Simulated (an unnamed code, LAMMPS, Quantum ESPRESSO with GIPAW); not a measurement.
# Si7Y4Al4O26: 27Al MQMAS, from peak positions to sites

The model is an yttrium aluminosilicate glass of 41 atoms, Si7Y4Al4O26, relaxed by DFT; shifts by GIPAW (PBE, against aqueous Al3+), field gradients by PAW. The triple-quantum MAS spectrum is simulated at 16.4 T (182.1 MHz, spin 5/2), sheared, with both axes in ppm so that δ_F1 = δ_iso − (10/17) δ_QIS and the centre of gravity δ_F2 = δ_iso + δ_QIS.

| ridge | atoms | δ_F1 (ppm) | δ_F2 (ppm) |
| --- | --- | --- | --- |
| 1 | 1 | 80.71 | 31.83 |
| 2 | 1 | 79.28 | 46.10 |
| 3 | 1 | 75.74 | 47.87 |
| 4 | 1 | 69.73 | 43.01 |

Q: What are the isotropic shift and the quadrupolar product behind each ridge?

δ_iso = (17 δ_F1 + 10 δ_F2) / 27 and δ_QIS = (17/27)(δ_F2 − δ_F1) = −6000 (P_Q/ν0)² ppm, with P_Q = |C_Q| (1 + η²/3)^½.

```csv
ridge,δ_iso (ppm),P_Q (MHz),surroundings in the model,mean bond (Å),bridge angle (°)
1,62.6,13.04,Al[4],1.787,147
2,67.0,10.75,Al[4],1.782,139
3,65.4,9.85,Al[4],1.765,131
4,59.8,9.64,Al[4],1.783,141
```

The last columns come from the model and can't be read from the spectrum alone. Sites with P_Q over about 8 MHz are hard to excite and would be weak in a measured spectrum. A cell this small, quenched at 100 K/ps, samples local units but gives no reliable shares of them. Strain and the lack of motion tend to raise the couplings of tetrahedral and modifier sites above measured ones. The swapped cations sit on sites inherited from the quenched model, so the network has not adjusted to them beyond a local relaxation. Non-bridging oxygen on aluminium is rare in real glasses unless modifiers are in large excess, and a fast quench makes more of it. The cell's shape was held, which leaves principal stresses that differ by up to 5.6 GPa. In tests on four oxide crystals this set-up gave field gradients 4 to 9 % above those of a second PAW code at oxygen, and 6 % below at Al in corundum. The response used a single k-point, (¼, ¼, ¼). In tests on three oxide cells of about 25 atoms that left errors of 1 to 3.5 ppm on Si and Al, under 1 ppm on B, Li and H and 5 to 12 ppm on O (r.m.s., against a shifted 2×2×2 mesh); other nuclei were not tested. Spans missed by up to 10 ppm on Si and Al and by tens of ppm on O, so none are given for anions. The reference line of 27Al has a scatter of 4.1 ppm.

Wall times in the study that this comes from, which may hold more runs than are used here, on shared hosts:

| program | run | level | formula | atoms | k-mesh | cutoff | hardware | wall time |
| --- | --- | --- | --- | --- | --- | --- | --- | --- |
| unnamed code | cell relaxation | PBE | Y4Al4Si7O26 | 41 | 1×1×1 | 420 eV | 4 threads of Intel Xeon Platinum 8488C (Sapphire Rapids) | 37 s |
| unnamed code | SCF and fields at the nuclei | PBE | Y4Al4Si7O26 | 41 | 2×2×2 | 420 eV | 2 threads of Intel Xeon at 2.30GHz | 24 s |

Each time is that of one step. Some steps read the files of earlier runs, which need not all be listed here.

[Logs are printed without paths, hosts, clocks, repeated set-up lines and the standing remarks that a program may print on its own settings, such as how far it seeks lower states.]

[Hosts, paths, dates, database ids (printed as entryN), source tags and the programs' standing remarks are cut or masked in the printed files.]

[Where a shifted k mesh is named, it is that of the shielding runs; field gradients and relaxations by the unnamed code can have run on the unshifted mesh.]

[This study's Quantum ESPRESSO runs used a patched development version (8.0dev).]
